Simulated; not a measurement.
**InCuGeSe2S2: complex band structure**

Aim: relax a made-up compound, InCuGeSe2S2, and see how good a tunnel barrier it would be. It is built by putting Se for part of the S in the InCuGeS4 structure of space group I-4, with the volume rescaled by atomic radii. The parent structure comes from the Materials Project.

Method: PBE DFT, plane waves, PAW files, in the first sound run; inputs show where later runs differ.

Most raw output is cut from this account.

The structure was built from a prototype and need not be the compound's stable phase.

### 1. Starting point

Symmetry: P1, No. 1, triclinic system. The conventional cell has a = 5.735 Å, b = 5.735 Å, c = 6.589 Å, α = 115.80°, β = 115.80°, γ = 90.00°. Nearest to In lie 2 S at 2.57 Å and 2 Se at 2.57 Å. Nearest to Cu lie 2 S at 2.36 Å and 2 Se at 2.36 Å. Nearest to Ge lie 2 S at 2.31 Å and 2 Se at 2.31 Å. Nearest to Se lie 1 Ge at 2.31 Å and 1 Cu at 2.36 Å and 1 In at 2.57 Å. Nearest to S lie 1 Ge at 2.31 Å and 1 Cu at 2.36 Å and 1 In at 2.57 Å. Se has 1 Ge at 2.31 Å and 1 Cu at 2.36 Å and 1 In at 2.57 Å nearest. It derives from InCuGeS4. Se for part of the S in the InCuGeS4 structure of space group I-4. Farther neighbours and most contacts between anions are not listed.

### 2. Relaxing the new crystal

The substituted atoms don't fit the parent's cell, so cell and atoms relax together. A small smearing keeps the run stable in case the gap closes on the way.

input.yaml reads:

```yaml
crystal:
  lattice:
    - [-2.8676167231, 2.8676167231, 5.1934279185]
    - [2.8676167231, -2.8676167231, 5.1934279185]
    - [2.8676167231, 2.8676167231, -5.1934279185]
  atoms:
    - { symbol: In, position: [0.5, 0.5, 0.0] }
    - { symbol: Cu, position: [0.0, 0.0, 0.0] }
    - { symbol: Ge, position: [0.75, 0.25, 0.5] }
    - { symbol: Se, position: [0.376584, 0.361261, 0.46915] }
    - { symbol: S, position: [0.892111, 0.907434, 0.53085] }
    - { symbol: Se, position: [0.638739, 0.107889, 0.015323] }
    - { symbol: S, position: [0.092566, 0.623416, 0.984677] }
kpoints:
  mp_grid: { grid: [4, 4, 6] }
scf:
  occupations: { method: gaussian, width: 0.03 }
hamiltonian:
  xc: pbe
output:
  forces: true
  stress: true
relax:
  f_tol: 0.02
  max_steps: 60
  cell: {}
```

Started as:

```
$ dft run input.yaml --threads 2 --pin off --max-ram 4096MiB --backend cpu --events-out ev --progress --plain --runs-dir out
```

Wall time 75 s (2 threads of Intel Xeon 6975P-C (Granite Rapids), shared host); peak memory 0.8 GiB; 2.5 min of CPU time.

The steps of the relaxation:

```tsv
step	energy less that of the first step (eV)	largest force component (eV/Å)	pressure (GPa)	volume (Å³)
1	0.0000	1.6338	1.97	170.83
2	-0.1770	0.3480	0.06	174.40
3	-0.1996	0.1948	-0.09	174.60
4	-0.2070	0.0819	0.01	174.29
5	-0.2083	0.0357	0.01	174.37
6	-0.2089	0.0112	0.00	174.43
7*	-0.2095	0.0111	-0.01	174.43
```

Relaxation steps marked * repeat the geometry before them on a plane-wave basis chosen anew for their cell, so energy and pressure can jump there.

```tsv
cell as run	before	after	change
a (Å)	6.589	6.716	+1.9 %
b (Å)	6.589	6.601	+0.2 %
c (Å)	6.589	6.726	+2.1 %
α (°)	128.40	128.68	+0.2 %
β (°)	128.40	129.49	+0.8 %
γ (°)	75.97	75.31	-0.9 %
volume (Å³/atom)	24.40	24.92	+2.1 %
```

The atoms that moved most (Å, as changes of fractional coordinates times the final cell):

```tsv
atom	dx	dy	dz	length
Se4	0.068	-0.048	0.047	0.095
Cu2	-0.094	0.008	-0.006	0.095
S5	0.049	-0.009	-0.050	0.071
Se6	-0.048	-0.022	-0.044	0.069
Ge3	0.017	0.056	-0.001	0.058
S7	-0.029	0.015	0.044	0.055
In1	0.037	0.000	0.010	0.039
```

This step gave:

```yaml
free_energy: -29263.0403 eV
fermi_energy: 6.769 eV
pressure: -0.005013 GPa
```

The largest force component on a free atom ends at 0.011 eV/Å.

### 3. Band edges

The energy window and the wavevectors of the next steps follow from the band edges, so these are searched first, off the mesh as well.

input.yaml reads:

```yaml
crystal:
  lattice:
    - [-2.9568546903, 2.8617870892, 5.3073054508]
    - [2.814017667, -2.872534975, 5.2343707676]
    - [2.9575242224, 2.8732045071, -5.3132400315]
  atoms:
    - { symbol: In, position: [0.5009818425, 0.5075116318, 0.0064730144] }
    - { symbol: Cu, position: [0.0007094038, -0.0170320034, -0.0150246396] }
    - { symbol: Ge, position: [0.7596933925, 0.2529743653, 0.5127204902] }
    - { symbol: Se, position: [0.3727744636, 0.3777024012, 0.4727540452] }
    - { symbol: S, position: [0.8858340659, 0.9111793858, 0.537715903] }
    - { symbol: Se, position: [0.6306487123, 0.095142808, 0.0030123377] }
    - { symbol: S, position: [0.0993581193, 0.6225214113, 0.9823488491] }
kpoints:
  mp_grid: { grid: [6, 6, 6] }
  band_path: { path: [VBM, CBM], npoints: 30 }
scf:
  occupations: { method: fixed }
hamiltonian:
  xc: pbe
output:
  eigenvalues: true
  write_potential: true
  write_density: true
  volumetric_format: npy
```

Run time: 79 s. Hardware: 2 threads; peak memory 1 GiB; 2.6 min of CPU time.

This step gave:

```yaml
free_energy: -29263.0419 eV
fermi_energy: 6.349 eV
gap_on_the_k_mesh: 0.8393 eV
gap_on_path: 0.8384 eV, by band count; negative where bands overlap
direct_gap_on_path: 0.8393 eV
edge_places_on_path: 0.002617, 0.02617 1/A along the path
```

Electronic bands along the path, in eV, zero at the Fermi level (highest filled level under fixed occupations); v1 is the highest filled band, c1 the lowest empty one:

```tsv
point	v4	v3	v2	v1	c1	c2	c3	c4
VBM	-1.19	-0.13	-0.03	0.00	0.86	2.17	2.61	4.26
halfway	-1.19	-0.13	-0.01	0.00	0.84	2.16	2.60	4.27
CBM	-1.19	-0.13	-0.01	0.00	0.84	2.16	2.60	4.27
```

The searched edges give 0.838 eV, as on the mesh.

### 4. Complex bands, plane (100), k-mesh 6×4×6

This step: PBE DFT, plane waves, PAW files; complex bands by layer matching along the plane's normal.

The same crystal is laid in a cell whose first two vectors span the (100) plane (indices of the standard conventional cell, whose axes can be ordered otherwise than in the bulk input). At fixed energy and wavevector in the plane the solver finds all kz, real and complex. A few wavevectors are listed, (0, 0) and (0.5, 0) in units of the plane's reciprocal vectors; the slowest state needn't be among them.

input.yaml reads:

```yaml
crystal:
  lattice:
    - [5.772080785, 0.0, 0.0]
    - [2.743315497, 5.993904152, 0.0]
    - [-0.001415789, -2.73329974, 5.041749181]
  atoms:
    - { symbol: In, position: [0.5054911719, 0.0020204599, 0.5010386174] }
    - { symbol: Cu, position: [0.9842659566, 0.99870204, 0.9979926362] }
    - { symbol: Ge, position: [0.7530270977, 0.4999472676, 0.7402538751] }
    - { symbol: Se, position: [0.0999795816, 0.2777228196, 0.904948356] }
    - { symbol: S, position: [0.6518818371, 0.2592975487, 0.3734634828] }
    - { symbol: Se, position: [0.3723636254, 0.7227791826, 0.0921304703] }
    - { symbol: S, position: [0.8829907298, 0.7395306815, 0.6401725622] }
kpoints:
  mp_grid: { grid: [6, 4, 6] }
scf:
  occupations: { method: fixed }
hamiltonian:
  xc: pbe
output:
  eigenvalues: true
  transmission:
    leads: [[0, 0]]
    kpoints: [[0.0, 0.0], [0.5, 0.0]]
    e_range: [-1.0, 1.84]
    de: 0.05
```

Wall time 51 s (2 threads); peak memory 1.3 GiB; 1.7 min of CPU time.

This step gave:

```
free energy                                               : -29263.0414 eV
gap on the k-mesh                                         : 0.8391 eV
level to which the leads are filled                       : 0.4196 eV from the Fermi level
decay constant at the filling level, zone centre          : 0.0914 Å⁻¹
decay constant at the filling level, slowest listed point : 0.0914 Å⁻¹
```

K parallel (0, 0); values up to 1.5 1/Å, a degenerate pair printed once or twice; energies at which all values exceed this have no row. Im kz of the slowest decaying states against energy, zero at the highest filled level on the SCF mesh:

```tsv
energy (eV)	decay 1 (Å⁻¹)	decay 2 (Å⁻¹)	decay 3 (Å⁻¹)	decay 4 (Å⁻¹)
-1.00	0.206	0.219	0.281	0.495
-0.85	0.139	0.181	0.351	0.501
-0.70	0.150	0.177	0.311	0.504
-0.60	0.119	0.185	0.297	0.481
-0.45	0.192	0.268	0.430	0.484
-0.30	0.203	0.212	0.381	0.485
-0.15	0.222	0.298	0.482	0.897
0.00	0.245	0.298	0.477	0.885
0.10	0.0656	0.162	0.255	0.355
0.25	0.0861	0.250	0.265	0.406
0.40	0.0914	0.271	0.312	0.438
0.55	0.0857	0.275	0.369	0.428
0.70	0.0666	0.277	0.411	0.471
0.80	0.0376	0.277	0.417	0.477
0.95	0.276	0.424	0.482	0.704
1.10	0.273	0.425	0.485	0.685
1.25	0.268	0.421	0.490	0.672
1.40	0.261	0.409	0.462	0.531
1.50	0.256	0.397	0.436	0.569
1.65	0.245	0.368	0.429	0.606
1.80	0.232	0.317	0.340	0.433
```

K parallel (0, 0). Table of Re kz of states that move upwards by energy, zero at the highest filled level on the SCF mesh:

```tsv
energy (eV)	channel 1 (Å⁻¹)	channel 2 (Å⁻¹)	channel 3 (Å⁻¹)
-1.00	0.461	-	-
-0.90	-	-	-
-0.80	-0.430	-	-
-0.70	-0.309	-	-
-0.60	-0.244	-	-
-0.50	-0.544	-0.198	-
-0.40	-0.410	-0.160	-
-0.30	-0.320	-0.125	-
-0.25	-0.281	-0.107	-
-0.15	-0.387	-0.198	-0.0565
-0.05	-0.131	-0.0495	-
0.00	-0.0158	0.00487	-
0.05	-	-	-
0.15	-	-	-
0.25	-	-	-
0.35	-	-	-
0.45	-	-	-
0.55	-	-	-
0.65	-	-	-
0.75	-	-	-
0.85	0.0206	-	-
0.95	0.0694	-	-
1.05	0.101	-	-
1.10	0.115	-	-
1.20	0.143	-	-
1.30	0.170	-	-
1.40	0.198	-	-
1.50	0.227	-	-
1.60	0.258	-	-
1.70	0.293	-	-
1.80	0.334	-	-
```

K parallel (0.5, 0); values up to 1.5 1/Å, a degenerate pair printed once or twice; energies at which all values exceed this have no row. The Im kz of the slowest decaying states by energy, zero at the highest filled level on the SCF mesh:

```tsv
energy (eV)	decay 1 (Å⁻¹)	decay 2 (Å⁻¹)	decay 3 (Å⁻¹)	decay 4 (Å⁻¹)
-1.00	0.128	0.132	0.559	0.720
-0.90	0.0698	0.183	0.234	0.626
-0.80	0.0939	0.181	0.262	0.522
-0.65	0.134	0.182	0.260	0.453
-0.55	0.0608	0.180	0.225	0.431
-0.45	0.161	0.186	0.419	0.446
-0.35	0.210	0.264	0.314	0.412
-0.20	0.107	0.264	0.294	0.409
-0.10	0.0990	0.260	0.348	0.408
0.00	0.196	0.276	0.384	0.405
0.10	0.206	0.287	0.306	0.392
0.25	0.202	0.296	0.399	0.445
0.35	0.203	0.299	0.418	0.468
0.45	0.203	0.301	0.417	0.506
0.55	0.202	0.302	0.415	0.480
0.70	0.198	0.302	0.415	0.446
0.80	0.194	0.301	0.420	0.420
0.90	0.187	0.300	0.377	0.433
1.00	0.179	0.298	0.338	0.442
1.15	0.161	0.282	0.293	0.448
1.25	0.145	0.239	0.290	0.45
1.35	0.123	0.184	0.286	0.451
1.45	0.0878	0.0951	0.282	0.450
1.60	0.275	0.448	0.650	0.719
1.70	0.272	0.445	0.619	0.714
1.80	0.270	0.441	0.593	0.708
```

At the listed wavevectors the last open channel is at +0.00 eV and the next at +0.85 eV on the grid. At +0.40 eV, the grid energy nearest the filling level (the middle of the gap on the SCF mesh), the slowest state at the listed wavevectors decays with κ = 0.0914 Å⁻¹, its amplitude falling by e over 11 Å. Through 1 nm of this crystal that state's transmission falls by exp(−2 × 0.0914 Å⁻¹ × 10 Å) = 0.16.

### 5. Complex bands, plane (001), k-mesh 6×6×4

The same for the (001) plane, at (0, 0) and (-0.0104, 0.0208), to see how the decay depends on direction.

input.yaml reads:

```yaml
crystal:
  lattice:
    - [5.772080785, 0.0, 0.0]
    - [0.001415789, 5.734994531, 0.0]
    - [2.743315497, 2.856696126, 5.269361842]
  atoms:
    - { symbol: In, position: [0.5054911719, 0.4989613826, 0.0020204599] }
    - { symbol: Cu, position: [0.9842659566, 0.0020073638, 0.99870204] }
    - { symbol: Ge, position: [0.7530270977, 0.2597461249, 0.4999472676] }
    - { symbol: Se, position: [0.0999795816, 0.095051644, 0.2777228196] }
    - { symbol: S, position: [0.6518818371, 0.6265365172, 0.2592975487] }
    - { symbol: Se, position: [0.3723636254, 0.9078695297, 0.7227791826] }
    - { symbol: S, position: [0.8829907298, 0.3598274378, 0.7395306815] }
kpoints:
  mp_grid: { grid: [6, 6, 4] }
scf:
  occupations: { method: fixed }
hamiltonian:
  xc: pbe
output:
  eigenvalues: true
  transmission:
    leads: [[0, 0]]
    kpoints: [[0.0, 0.0], [-0.0104, 0.0208]]
    e_range: [-1.0, 1.84]
    de: 0.07
```

Elapsed: 48 s, on 2 threads; peak memory 1.2 GiB.

Numbers from this step:

| Quantity | Value |
| --- | --- |
| decay constant at the filling level, zone centre | 0.1164 Å⁻¹ |
| decay constant at the filling level, slowest listed point | 0.1164 Å⁻¹ |

K parallel (0, 0); values up to 1.5 1/Å, a degenerate pair printed once or twice; energies at which all values exceed this have no row. Im kz of the slowest decaying states against energy, zero at the highest filled level on the SCF mesh:

```tsv
energy (eV)	decay 1 (Å⁻¹)	decay 2 (Å⁻¹)	decay 3 (Å⁻¹)	decay 4 (Å⁻¹)
-1.00	0.300	0.309	0.369	0.474
-0.79	0.275	0.291	0.294	0.653
-0.58	0.179	0.249	0.254	0.800
-0.37	0.247	0.322	0.676	0.714
-0.23	0.287	0.332	0.341	0.614
-0.02	0.0801	0.313	0.342	0.354
0.19	0.114	0.209	0.213	0.326
0.40	0.116	0.286	0.288	0.337
0.61	0.0967	0.334	0.335	0.338
0.82	0.031	0.328	0.343	0.370
1.03	0.316	0.331	0.370	0.396
1.17	0.302	0.321	0.348	0.411
1.38	0.267	0.304	0.322	0.415
1.59	0.199	0.211	0.284	0.296
1.80	0.0555	0.211	0.259	0.268
```

K parallel (0, 0). Table of Re kz of states that move upwards by energy, zero at the highest filled level on the SCF mesh:

```tsv
energy (eV)	channel 1 (Å⁻¹)	channel 2 (Å⁻¹)	channel 3 (Å⁻¹)
-1.00	-	-	-
-0.93	-	-	-
-0.86	-	-	-
-0.79	-	-	-
-0.72	-	-	-
-0.65	-	-	-
-0.58	-0.415	-	-
-0.44	-0.585	-0.480	-0.219
-0.37	-0.402	-0.390	-0.174
-0.30	-0.334	-0.326	-0.135
-0.23	-0.277	-0.270	-0.0962
-0.16	-0.222	-0.214	-0.0504
-0.09	-0.160	-0.152	-
-0.02	-0.0734	-0.0552	-
0.05	-	-	-
0.12	-	-	-
0.19	-	-	-
0.26	-	-	-
0.33	-	-	-
0.47	-	-	-
0.54	-	-	-
0.61	-	-	-
0.68	-	-	-
0.75	-	-	-
0.82	-	-	-
0.89	0.0525	-	-
0.96	0.0834	-	-
1.03	0.108	-	-
1.10	0.130	-	-
1.17	0.150	-	-
1.24	0.170	-	-
1.38	0.209	-	-
1.45	0.229	-	-
1.52	0.249	-	-
1.59	0.271	-	-
1.66	0.296	-	-
1.73	-0.462	0.331	-
1.80	-	-	-
```

K parallel (-0.0104, 0.0208); values up to 1.5 1/Å, a degenerate pair printed once or twice; energies at which all values exceed this have no row. Im kz of the slowest decaying states against energy, zero at the highest filled level on the SCF mesh:

```tsv
energy (eV)	decay 1 (Å⁻¹)	decay 2 (Å⁻¹)	decay 3 (Å⁻¹)	decay 4 (Å⁻¹)
-1.00	0.301	0.303	0.308	0.316
-0.79	0.272	0.280	0.285	0.289
-0.58	0.161	0.211	0.239	0.241
-0.37	0.249	0.320	0.325	0.675
-0.23	0.289	0.332	0.341	0.613
-0.02	0.0334	0.0636	0.316	0.342
0.19	0.125	0.204	0.210	0.329
0.40	0.123	0.284	0.286	0.334
0.61	0.103	0.333	0.334	0.335
0.82	0.0439	0.328	0.332	0.338
1.03	0.316	0.317	0.326	0.375
1.17	0.301	0.305	0.316	0.353
1.38	0.267	0.271	0.300	0.325
1.59	0.196	0.219	0.281	0.298
1.80	0.0546	0.0557	0.214	0.257
```

K parallel (-0.0104, 0.0208). The Re kz of states that move upwards by energy, zero at the highest filled level on the SCF mesh:

```tsv
energy (eV)	channel 1 (Å⁻¹)	channel 2 (Å⁻¹)	channel 3 (Å⁻¹)
-1.00	-	-	-
-0.86	-	-	-
-0.72	-	-	-
-0.58	-0.359	-	-
-0.44	-0.482	-0.208	-
-0.30	-0.342	-0.329	-0.128
-0.23	-0.282	-0.273	-0.0909
-0.09	-0.158	-0.154	-
-0.02	-0.0706	-	-
0.05	-	-	-
0.19	-	-	-
0.33	-	-	-
0.47	-	-	-
0.61	-	-	-
0.75	-	-	-
0.89	0.0447	-	-
1.03	0.105	-	-
1.10	0.128	-	-
1.24	0.169	-	-
1.38	0.208	-	-
1.52	0.249	-	-
1.66	0.296	-	-
1.80	-	-	-
```

At the listed wavevectors the last open channel is at -0.02 eV and the next at +0.89 eV on the grid. At +0.40 eV, the grid energy nearest the filling level (the middle of the gap on the SCF mesh), the slowest state at the listed wavevectors decays with κ = 0.116 Å⁻¹, its amplitude falling by e over 8.6 Å; the first such run, plane (100), gave 0.0914 Å⁻¹.

### 6. Band edges at another level, cutoff 1251.72 eV

This step: PBE DFT, plane waves, norm-conserving files.

The edges again with norm-conserving files, at the same atoms. Against that run the cutoff is 1252 eV against 420.

input.yaml reads:

```yaml
crystal:
  lattice:
    - [-2.9568546903, 2.8617870892, 5.3073054508]
    - [2.814017667, -2.872534975, 5.2343707676]
    - [2.9575242224, 2.8732045071, -5.3132400315]
  atoms:
    - { symbol: In, position: [0.5009818425, 0.5075116318, 0.0064730144] }
    - { symbol: Cu, position: [0.0007094038, -0.0170320034, -0.0150246396] }
    - { symbol: Ge, position: [0.7596933925, 0.2529743653, 0.5127204902] }
    - { symbol: Se, position: [0.3727744636, 0.3777024012, 0.4727540452] }
    - { symbol: S, position: [0.8858340659, 0.9111793858, 0.537715903] }
    - { symbol: Se, position: [0.6306487123, 0.095142808, 0.0030123377] }
    - { symbol: S, position: [0.0993581193, 0.6225214113, 0.9823488491] }
kpoints:
  mp_grid: { grid: [6, 6, 6] }
  band_path: { path: [VBM, CBM], npoints: 30 }
scf:
  occupations: { method: fixed }
hamiltonian:
  xc: pbe
  pseudopotentials: { kind: nc }
output:
  eigenvalues: true
```

Wall time 7.7 min (2 threads); peak memory 2.8 GiB.

Numbers from this step:

- free energy: -16601.4462 eV
- Fermi energy: 6.720 eV
- gap on the k-mesh: 0.8359 eV
- gap on path: 0.8349 eV, by band count; negative where bands overlap
- direct gap on path: 0.8359 eV
- edge places on path: 0, 0.02338 1/A along the path

Electronic bands along the path, in eV, zero at the Fermi level (highest filled level under fixed occupations); v1 is the highest filled band, c1 the lowest empty one:

```tsv
point	v4	v3	v2	v1	c1	c2	c3	c4
VBM	-1.19	-0.13	-0.02	0.00	0.85	2.16	2.61	4.27
halfway	-1.19	-0.13	-0.01	0.00	0.84	2.16	2.60	4.27
CBM	-1.19	-0.13	-0.01	0.00	0.84	2.16	2.60	4.27
```

The searched edges give 0.835 eV, as on the mesh.

### 7. Complex bands at another level

This step: PBE DFT, plane waves, norm-conserving files; complex bands by layer matching along the plane's normal.

The complex bands at that level, over its own gap, at (0, 0) and (0.5, 0).

input.yaml reads:

```yaml
crystal:
  lattice:
    - [5.772080785, 0.0, 0.0]
    - [2.743315497, 5.993904152, 0.0]
    - [-0.001415789, -2.73329974, 5.041749181]
  atoms:
    - { symbol: In, position: [0.5054911719, 0.0020204599, 0.5010386174] }
    - { symbol: Cu, position: [0.9842659566, 0.99870204, 0.9979926362] }
    - { symbol: Ge, position: [0.7530270977, 0.4999472676, 0.7402538751] }
    - { symbol: Se, position: [0.0999795816, 0.2777228196, 0.904948356] }
    - { symbol: S, position: [0.6518818371, 0.2592975487, 0.3734634828] }
    - { symbol: Se, position: [0.3723636254, 0.7227791826, 0.0921304703] }
    - { symbol: S, position: [0.8829907298, 0.7395306815, 0.6401725622] }
kpoints:
  mp_grid: { grid: [6, 4, 6] }
scf:
  occupations: { method: fixed }
hamiltonian:
  xc: pbe
  pseudopotentials: { kind: nc }
output:
  eigenvalues: true
  transmission:
    leads: [[0, 0]]
    kpoints: [[0.0, 0.0], [0.5, 0.0]]
    e_range: [-1.0, 1.83]
    de: 0.05
```

The job ended after 0.46 s (2 threads; peak memory 0.31 GiB).

The program refused the input before any cycle.

The program's message: “Error: memory limit exceeded: the `transmission` phase of `transmission` needs 6.53 GiB against the run's memory maximum of 4.00 GiB; largest carriers: transmission 6.11 GiB, unmodelled-tail allowance …”

(Continued in part 2 of 2.)

[Logs are printed without paths, hosts, clocks, repeated set-up lines and the standing remarks that a program may print on its own settings, such as how far it seeks lower states.]

[Hosts, paths, dates, database ids (printed as entryN), source tags and the programs' standing remarks are cut or masked in the printed files.]
